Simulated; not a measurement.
# Simulated STM of Au(110)-(2x1)-Sn surface alloy, part 2 of 4

Wanted: filled- and empty-state images of Au(110)-(2x1)-Sn surface alloy.

Plane-wave DFT, PBE-D3(BJ), built-in PAW (the session's first sound run).

So far, work function, upper face (eV): step 2 (relaxation) 4.39.

## (3) Images and spectra

This step: plane-wave DFT, PBE-D3(BJ), built-in PAW; Tersoff-Hamann images.

In the Tersoff-Hamann model the current follows the density of the states between the Fermi level and the bias, at the tip's place. That density is a faint tail, so the mesh is dense, empty bands are added and converged tightly, and narrow windows give the spectrum.

input.yaml

```yaml
crystal:
  lattice:
    - [4.08, 0.0, 0.0]
    - [0.0, 5.7699913345, 0.0]
    - [0.0, 0.0, 23.1179913345]
  atoms:
    - { symbol: Au, position: [0.0, 0.0, 0.3676790028] }
    - { symbol: Au, position: [0.0, 0.5, 0.3676790028] }
    - { symbol: Au, position: [0.5, 0.25, 0.4300761987] }
    - { symbol: Au, position: [0.5, 0.75, 0.4300761987] }
    - { symbol: Au, position: [0.0, 0.0, 0.4945744425] }
    - { symbol: Au, position: [0.0, 0.5, 0.4966836765] }
    - { symbol: Au, position: [0.5, 0.2520282945, 0.56216449] }
    - { symbol: Au, position: [0.5, 0.7479717055, 0.56216449] }
    - { symbol: Au, position: [0.0, 0.0, 0.6210876342] }
    - { symbol: Sn, position: [0.0, 0.5, 0.630435626] }
kpoints:
  mp_grid: { grid: [14, 10, 1] }
hamiltonian:
  xc: pbe
  dispersion: d3bj
scf:
  occupations: { method: fermi_dirac, width: 0.05 }
  convergence: { dr2_threshold: 1.0e-09 }
  n_extra_bands: 22
efield:
  axis: 3
  dipole_correction: true
  ramp_position: 0.97
  ramp_width: 0.06
output:
  band_densities:
    - { e_range: [-0.3, 0] }
    - { e_range: [-1.0, 0] }
    - { e_range: [-2.0, 0] }
    - { e_range: [0, 0.3] }
    - { e_range: [0, 1.0] }
    - { e_range: [0, 2.0] }
    - { e_range: [-2.0, -1.8] }
    - { e_range: [-1.8, -1.6] }
    - { e_range: [-1.6, -1.4] }
    - { e_range: [-1.4, -1.2] }
    - { e_range: [-1.2, -1.0] }
    - { e_range: [-1.0, -0.8] }
    - { e_range: [-0.8, -0.6] }
    - { e_range: [-0.6, -0.4] }
    - { e_range: [-0.4, -0.2] }
    - { e_range: [-0.2, 0.0] }
    - { e_range: [0.0, 0.2] }
    - { e_range: [0.2, 0.4] }
    - { e_range: [0.4, 0.6] }
    - { e_range: [0.6, 0.8] }
    - { e_range: [0.8, 1.0] }
    - { e_range: [1.0, 1.2] }
    - { e_range: [1.2, 1.4] }
    - { e_range: [1.4, 1.6] }
    - { e_range: [1.6, 1.8] }
    - { e_range: [1.8, 2.0] }
  band_residual_tolerance: 0.0001
  dos: { projected: true, e_range: [-5, 4] }
  write_potential: true
  write_density: true
  volumetric_format: npy
```

Command:

```
$ dft run input.yaml --threads 4 --pin off --max-ram 6144MiB --backend cpu --events-out ev --progress --plain --runs-dir out
```

Numbers of over 12 decimals in the logs are rounded to 6 here.

What it wrote:

```text
[...]
Crystal: 10 atoms, lattice volume = 544.234 Å³
Basis set: ecut = 420 eV, 10647 PW (Γ)
Bands: 115, of which v1, the nominal top of the filled ones, is band 93 counted from 1 (92 counted from 0)
Symmetry: 4 space group operations
[...]
k-points: 48 of 140
[...]
SCF iter   1: F=—  HF=-124370.642776 eV  |F-HF|=—  |Δ(HF+E_count)|=         —  Δρ=1.99e-3  dr2=3.28e-1  ethr=1.77e-3  p=0.035 e·Å  D=1.16e-2 V/Å  ΔV_dip=-0.27 eV  dr2_dipole=1.24e-1  V_vac-E_F(+/−)=4.32/4.59 eV  ⟨swp⟩=7.7  Hψ=23583  notcnv=0  defer=291
[...]
SCF iter  10: F=-124370.650533 eV  HF=-124370.650533 eV  |F-HF|=2.76e-10  |Δ(HF+E_count)|=   4.63e-9  Δρ=2.37e-7  dr2=4.34e-10  ethr=1.00e-12  p=0.085 e·Å  D=2.83e-2 V/Å  ΔV_dip=-0.65 eV  dr2_dipole=6.02e-11  V_vac-E_F(+/−)=4.36/5.02 eV  ⟨swp⟩=21.0  Hψ=27297  notcnv=0
SCF 1 converged in 10 iterations: F = -124370.650533 eV  dr2 = 4.34e-10
[...]
WARN: The output density's exchange-correlation potential varies sharply where the density is thin. Do not read a vacuum level from v_tot or v_xc, or from such a field of the output density. On a cell that repeats whose density bears no net charge and no dipole along the vacuum's axis use v_es (v_loc + v_h of the components); under efield.dipole_correction with no amplitude use v_es + v_field, which holds any externa [...]
SCF converged after 10 iterations
Free energy (F): -124370.650533 eV
[...]
Internal energy: -124370.622292 eV  (E = F + TS)
E sigma→0 (E₀):  -124370.636412 eV
Entropy (-TS):   -0.028241 eV (-2.824 meV/atom)
Fermi energy:    3.175799 eV
Dipole field:    D = 0.028265 V/Å  (p = 0.085011 e·Å, saw-weighted, corrected)
Work function:   Φ+ = 4.3638 eV   Φ− = 5.0172 eV
[...]
--- Band table (eV; the first three rows and the last of 48) ---
  k-point 0: bands = [... 89 lower, 2.0597, 2.4408, 2.6755, 3.3757, 3.6197, 4.5404, 4.6458, 4.8723, ... 18 higher]
  k-point 1: bands = [... 89 lower, 1.7321, 2.5698, 2.7243, 3.0034, 3.8154, 4.7008, 4.7740, 5.0331, ... 18 higher]
  k-point 2: bands = [... 89 lower, 1.4588, 1.8873, 2.6671, 3.1330, 4.0953, 5.1068, 5.1098, 5.6554, ... 18 higher]
  k-point 47: bands = [... 89 lower, 1.6454, 2.1087, 2.5669, 3.0242, 3.0495, 3.4307, 4.0848, 5.0081, ... 18 higher]
--- Band densities, each state counted as filled ---
  window                                       electrons  max residual (eV)  cut levels
  e_range: [-0.3, 0]                            1.142857             4.6e-6           0
  e_range: [-1, 0]                              3.728571             4.6e-6           0
  e_range: [-2, 0]                             12.485714             4.6e-6           0
  e_range: [0, 0.3]                             1.114286             3.1e-5           0
  e_range: [0, 1]                               3.442857             3.4e-5           0
  e_range: [0, 2]                               7.457143             3.5e-5           0
  e_range: [-2, -1.8]                           4.428571             2.1e-6           0
  e_range: [-1.8, -1.6]                         2.314286             2.6e-6           0
  e_range: [-1.6, -1.4]                         0.642857             1.6e-6           0
  e_range: [-1.4, -1.2]                         0.700000             2.0e-6           0
  e_range: [-1.2, -1]                           0.671429             1.8e-6           0
  e_range: [-1, -0.8]                           0.685714             1.5e-6           0
  e_range: [-0.8, -0.6]                         0.728571             2.7e-6           0
  e_range: [-0.6, -0.4]                         0.914286             1.7e-6           0
  e_range: [-0.4, -0.2]                         0.571429             1.6e-6           0
  e_range: [-0.2, 0]                            0.828571             4.6e-6           0
  e_range: [0, 0.2]                             0.614286             1.9e-5           0
  e_range: [0.2, 0.4]                           1.014286             3.1e-5           0
  e_range: [0.4, 0.6]                           0.442857             2.9e-5           0
  e_range: [0.6, 0.8]                           0.857143             3.4e-5           0
  e_range: [0.8, 1]                             0.514286             3.1e-5           0
  e_range: [1, 1.2]                             0.642857             3.3e-5           0
  e_range: [1.2, 1.4]                           0.514286             3.2e-5           0
  e_range: [1.4, 1.6]                           0.985714             2.9e-5           0
  e_range: [1.6, 1.8]                           1.014286             3.3e-5           0
  e_range: [1.8, 2]                             0.857143             3.5e-5           0
```

Elapsed: 2.3 min, on 4 threads of Arm Neoverse V1, shared host; peak memory 3.5 GiB; 9.1 min of CPU time.

Numbers from this step:

```yaml
energy_at_zero_smearing: -124370.6364 eV
work_function_upper_face: 4.364 eV
work_function_lower_face: 5.017 eV
dipole_along_the_normal: 0.08501 e·Å
decay_constant_at_minus_0p3_v: 1.154 Å⁻¹
decay_constant_at_minus_1_v: 1.187 Å⁻¹
decay_constant_at_minus_2_v: 1.223 Å⁻¹
decay_constant_at_plus_0p3_v: 1.085 Å⁻¹
decay_constant_at_plus_1_v: 1.074 Å⁻¹
decay_constant_at_plus_2_v: 0.9878 Å⁻¹
step_between_the_vacuum_levels: -0.6534 eV
```

Tip height over the top atom over a1 and a2. Constant current at the density 1.496e-05 e/Å^3, sample bias +0.3 V.

Ten even steps from '0' (3.69 Å) to '9' (4.23 Å):
```
333333222110000000001122233333
444433322211100000111222333444
544444333222111111122233344444
555555444332222222223344455555
666666555443333333334455566666
777777666554444444445566677777
888888776665555555556667788888
999988887766655555666778888999
999999888776666666667788899999
999999888777666666677788899999
999999888776666666667788899999
999988887766655555666778888999
888888776665555555556667788888
777777666554444444445566677777
666666555443333333334455566666
555555444332222222223344455555
544444333222111111122233344444
444433322211100000111222333444
333333222110000000001122233333
333332221110000000001112223333
```
Columns: a1 from 0 to 0.967; rows upwards: a2 from 0 to 0.95.

Tip height over the top atom over a1 and a2. Constant current at the density 2.516e-03 e/Å^3, sample bias +2 V.

Ten even steps from '0' (1.83 Å) to '9' (2.86 Å):
```
777766655432110001123455666777
777666554432100000123445566677
776666554332100000123345566667
766666554332110001123345566666
777766655433221112233455666777
777777665544332223344556677777
888888776655444444455667788888
999988887766555555566778888999
999999888776665556667788899999
999999988777666666677788999999
999999888776665556667788899999
999988887766555555566778888999
888888776655444444455667788888
777777665544332223344556677777
777766655433221112233455666777
766666554332110001123345566666
776666554332100000123345566667
777666554432100000123445566677
777766655432110001123455666777
777776655432210001223455667777
```
Columns: a1 from 0 to 0.967; rows upwards: a2 from 0 to 0.95.

Tip height over the top atom over a1 and a2. Constant current at the density 1.365e-04 e/Å^3, sample bias +2 V.

Values in Å, 12 rows by 16 columns, each cell a mean:
```
3.99 3.97 3.95 3.91 3.85 3.80 3.74 3.70 3.69 3.72 3.77 3.82 3.88 3.93 3.96 3.98
4.00 3.99 3.97 3.93 3.88 3.83 3.78 3.75 3.74 3.76 3.80 3.86 3.91 3.95 3.98 4.00
4.05 4.04 4.02 3.98 3.94 3.90 3.86 3.83 3.82 3.84 3.88 3.92 3.96 4.00 4.03 4.05
4.12 4.12 4.10 4.07 4.03 4.00 3.96 3.94 3.93 3.95 3.98 4.01 4.05 4.08 4.11 4.12
4.18 4.18 4.16 4.13 4.10 4.07 4.04 4.02 4.01 4.02 4.05 4.08 4.11 4.14 4.17 4.18
4.21 4.21 4.19 4.16 4.13 4.10 4.07 4.05 4.05 4.06 4.08 4.12 4.15 4.18 4.20 4.21
4.20 4.19 4.17 4.15 4.12 4.08 4.06 4.04 4.03 4.04 4.07 4.10 4.13 4.16 4.18 4.20
4.15 4.14 4.12 4.09 4.06 4.02 3.99 3.97 3.97 3.98 4.01 4.04 4.08 4.11 4.13 4.15
4.08 4.07 4.05 4.02 3.98 3.94 3.90 3.88 3.87 3.89 3.92 3.96 4.00 4.04 4.06 4.08
4.02 4.01 3.98 3.95 3.90 3.85 3.81 3.77 3.77 3.79 3.83 3.87 3.92 3.96 4.00 4.01
3.99 3.98 3.95 3.91 3.86 3.81 3.75 3.71 3.71 3.73 3.78 3.83 3.89 3.93 3.97 3.99
3.98 3.97 3.94 3.90 3.85 3.79 3.73 3.69 3.68 3.71 3.76 3.82 3.87 3.92 3.96 3.98
```
Columns: a1 from 0 to 0.967; rows upwards: a2 from 0 to 0.95.

Tip height over the top atom over a1 and a2. Constant current at the density 2.219e-04 e/Å^3, sample bias -0.3 V.

Ten even steps from '_' (1.78 Å) to '@' (2.87 Å):
```
######******++++====--::..__________..::--====++++******####
######******++++====--::..__________..::--====++++******####
########******++====--::..__________..::--====++******######
##########****++++==--::::..______..::::--==++++****########
%%%%########****++====--::..........::--====++****########%%
%%%%%%%%%%####****++====--::::::::::--====++****####%%%%%%%%
@@@@@@%%%%%%####****++====--::::::--====++****####%%%%%%@@@@
@@@@@@@@@@%%%%####**++++==----------==++++**####%%%%@@@@@@@@
@@@@@@@@@@@@%%%%##****++====------====++****##%%%%@@@@@@@@@@
@@@@@@@@@@@@%%%%####**++++==------==++++**####%%%%@@@@@@@@@@
@@@@@@@@@@@@%%%%##****++====------====++****##%%%%@@@@@@@@@@
@@@@@@@@@@%%%%####**++++==----------==++++**####%%%%@@@@@@@@
@@@@@@%%%%%%####****++====--::::::--====++****####%%%%%%@@@@
%%%%%%%%%%####****++====--::::::::::--====++****####%%%%%%%%
%%%%########****++====--::..........::--====++****########%%
##########****++++==--::::..______..::::--==++++****########
########******++====--::..__________..::--====++******######
######******++++====--::..__________..::--====++++******####
######******++++====--::..__________..::--====++++******####
########****++++====--::..__________..::--====++++****######
```
Columns: a1 from 0 to 0.967; rows upwards: a2 from 0 to 0.95.

Density over a1 and a2. Constant height 4 Å over the top atom, sample bias +2 V.

Ten even steps from '_' (0.76 × 1e-4 e/Å³) to '@' (2.17 × 1e-4 e/Å³):
```
----------::::::......__________________......::::::--------
====--------::::......__________________......::::--------==
======--------::::......______________......::::--------====
==========------::::::..................::::::------========
++++++++++====------::::::::......::::::::------====++++++++
**********++++======------::::::::::------======++++********
##########****++++++======----------======++++++****########
%%%%%%%%%%####******++++==============++++******####%%%%%%%%
@@@@@@@@%%%%%%####****++++++++++++++++++****####%%%%%%@@@@@@
@@@@@@@@@@%%%%####******++++++++++++++******####%%%%@@@@@@@@
@@@@@@@@%%%%%%####****++++++++++++++++++****####%%%%%%@@@@@@
%%%%%%%%%%####******++++==============++++******####%%%%%%%%
##########****++++++======----------======++++++****########
**********++++======------::::::::::------======++++********
++++++++++====------::::::::......::::::::------====++++++++
==========------::::::..................::::::------========
======--------::::......______________......::::--------====
====--------::::......__________________......::::--------==
----------::::::......__________________......::::::--------
----------::::::....______________________....::::::--------
```
Columns: a1 from 0 to 0.967; rows upwards: a2 from 0 to 0.95.

Local density of states 4 A over the top atom against energy, zero at the Fermi level; values in e/(Å³ eV):

| energy (eV) | mean over the cell | over Sn (atom 10) | over Au (atom 9) |
| --- | --- | --- | --- |
| -1.90 | 8.0e-6 | 1.6e-5 | 7.1e-6 |
| -1.70 | 8.5e-6 | 1.4e-5 | 9.7e-6 |
| -1.50 | 6.2e-6 | 1.2e-5 | 6.0e-6 |
| -1.30 | 5.1e-6 | 8.9e-6 | 5.1e-6 |
| -1.10 | 9.9e-6 | 1.0e-5 | 1.6e-5 |
| -0.90 | 9.3e-6 | 1.1e-5 | 1.5e-5 |
| -0.70 | 8.6e-6 | 1.3e-5 | 1.2e-5 |
| -0.50 | 3.2e-5 | 6.5e-5 | 2.1e-5 |
| -0.30 | 1.8e-5 | 3.9e-5 | 1.3e-5 |
| -0.10 | 2.7e-5 | 4.7e-5 | 3.1e-5 |
| 0.10 | 4.0e-5 | 6.5e-5 | 3.6e-5 |
| 0.30 | 6.5e-5 | 1.1e-4 | 4.9e-5 |
| 0.50 | 2.1e-5 | 3.7e-5 | 2.2e-5 |
| 0.70 | 4.4e-5 | 5.2e-5 | 6.3e-5 |
| 0.90 | 3.3e-5 | 4.7e-5 | 4.1e-5 |
| 1.10 | 3.0e-5 | 4.5e-5 | 3.4e-5 |
| 1.30 | 5.1e-5 | 7.1e-5 | 6.4e-5 |
| 1.50 | 8.3e-5 | 5.0e-5 | 1.4e-4 |
| 1.70 | 1.2e-4 | 2.1e-4 | 1.1e-4 |
| 1.90 | 2.0e-4 | 3.9e-4 | 9.5e-5 |

States from -1 to 0 eV. Table of planar mean of the window's density by height over the top atom:

| height over the top atom (Å) | planar mean of the window's density (e/Å³) |
| --- | --- |
| 1.50 | 0.00584 |
| 1.75 | 0.00348 |
| 2.00 | 0.00202 |
| 2.25 | 0.00115 |
| 2.50 | 6.5e-4 |
| 2.75 | 3.6e-4 |
| 3.00 | 2.0e-4 |
| 3.25 | 1.1e-4 |
| 3.50 | 6.3e-5 |
| 3.75 | 3.5e-5 |
| 4.00 | 1.9e-5 |
| 4.25 | 1.1e-5 |
| 4.50 | 5.8e-6 |
| 4.75 | 3.2e-6 |
| 5.00 | 1.8e-6 |
| 5.25 | 9.7e-7 |
| 5.50 | 5.4e-7 |
| 5.75 | 3.0e-7 |
| 6.00 | 1.6e-7 |
| 6.25 | 9.1e-8 |
| 6.50 | 5.0e-8 |
| 6.75 | 2.8e-8 |
| 7.00 | 1.5e-8 |

Projected DOS per atom over height of the atomic layer and energy from the Fermi level. Layers: Au2 Au2 Au2 Au2 SnAu from below.

Ten even steps from '_' (0.07 states/eV) to '@' (3.76 states/eV), each cell a mean:
```
__________
__________
__________
__________
________..
________..
________..
__________
__________
________..
________..
________..
__________
::....____
@@##==::..
@@++++==--
##++++++--
##====++==
**==**++++
##++****==
++++==++::
==%%++%%==
```
Columns: height of the atomic layer (Å) from 8.5 to 14.5; rows upwards: energy from the Fermi level (eV) from -4.97 to 3.92.

Band density in the cb plane at fractional x = 0.000, with atoms of Au and Sn within 0.2 Å of it.

Ten steps, logarithmic in the rise over the least value, from '0' (0.00 × 1e-2 Å⁻³) to '9' (4.63 × 1e-2 Å⁻³), each cell a mean:
```
23565896433467875334589765432100000000000000
23455775432456764334567655432100000000000000
13455554322334443334455555432100000000000000
12345544322233333334456665432100000000000000
12345554322334544344556666542100000000000000
13455775323346664445555566643100000000000000
23455786423468885455546557653210000000000000
23455897423468985455556657653210000000000000
23454785323457765455545567643210000000000000
12445665322345654445556666542100000000000000
12345554322233443334556665432100000000000000
12345554322233333334455655432100000000000000
23455665332345653334566555432100000000000000
23555785433467765334578765432100000000000000
24565996533568875324589765432100000000000000
```
Columns run along c (16.0 Å, from fractional 0.28 to 0.97 of the cell), rows up along b (5.8 Å). Atoms in or near the plane, at fractional coordinates: Au at (0.37, 0.00), Au at (0.37, 0.50), Au at (0.49, 0.00), Au at (0.50, 0.50), Au at (0.62, 0.00), Sn at (0.63, 0.50).

Band density in the cb plane at fractional x = 0.000, with atoms of Au and Sn within 0.2 Å of it.

Ten steps, logarithmic in the rise over the least value, from '0' (0.00 Å⁻³) to '9' (0.16 Å⁻³), each cell a mean:
```
24676897633678887535789876431100000000000000
24566775433566765434677665431000000000000000
23455554322344444334555554421100000000000000
12344444322334443334556655432100000000000000
12344554322344544344556666532100000000000000
12445675322457764444555677643100000000000000
13455786423468985444445567653210000000000000
13455886423468985444446457653210000000000000
13455775323467875444445567643100000000000000
12345564322345654444556676542100000000000000
12344444322334443334556665432100000000000000
13445544322344443334455555421100000000000000
23455664323455654334566555421000000000000000
24566786533577876434688776431100000000000000
24677998633688987535799876531100000000000000
```
Columns run along c (16.0 Å, from fractional 0.28 to 0.97 of the cell), rows up along b (5.8 Å). Atoms in or near the plane, at fractional coordinates: Au at (0.37, 0.00), Au at (0.37, 0.50), Au at (0.49, 0.00), Au at (0.50, 0.50), Au at (0.62, 0.00), Sn at (0.63, 0.50).

Band density in the cb plane at fractional x = 0.000, with atoms of Au and Sn within 0.2 Å of it.

Ten steps, logarithmic in the rise over the least value, from '0' (0.00 Å⁻³) to '9' (0.78 Å⁻³), each cell a mean:
```
13468998632578876413677664310000000000000000
12356886421357764212455543210000000000000000
01234554211234432212333333210000000000000000
01223332111122222112233333210000000000000000
01234554211134442222334444321000000000000000
01246886421246764222233444321000000000000000
01356897521357874322223245431000000000000000
02356897521357874322222135431000000000000000
01346897421257874222223345421000000000000000
01235675311235653222334444321000000000000000
01223333211123332222233443210000000000000000
01233443211123322112233332210000000000000000
12345775311246643212344433210000000000000000
12467997521467865313567654210000000000000000
13578999732689987414678765310000000000000000
```
Columns run along c (16.0 Å, from fractional 0.28 to 0.97 of the cell), rows up along b (5.8 Å). Atoms in or near the plane, at fractional coordinates: Au at (0.37, 0.00), Au at (0.37, 0.50), Au at (0.49, 0.00), Au at (0.50, 0.50), Au at (0.62, 0.00), Sn at (0.63, 0.50).

By hand: a state at energy E under a flat barrier decays with κ = 0.512 √(barrier in eV) Å⁻¹. For the window at +0.3 V the mean barrier is 4.36 − (+0.15) = 4.21 eV, so κ = 1.05 Å⁻¹ for states at the zone centre; the fit gives 1.08 Å⁻¹. It is larger, as for states with momentum along the surface, which decay faster.

Over the biases and setpoints the corrugation runs from 0.44 to 1.1 Å.

(Part 2 of 4 ends here.)

[Logs are printed without paths, hosts, clocks, repeated set-up lines and the standing remarks that a program may print on its own settings, such as how far it seeks lower states.]

[Hosts, paths, dates, database ids (printed as entryN), source tags and the programs' standing remarks are cut or masked in the printed files.]
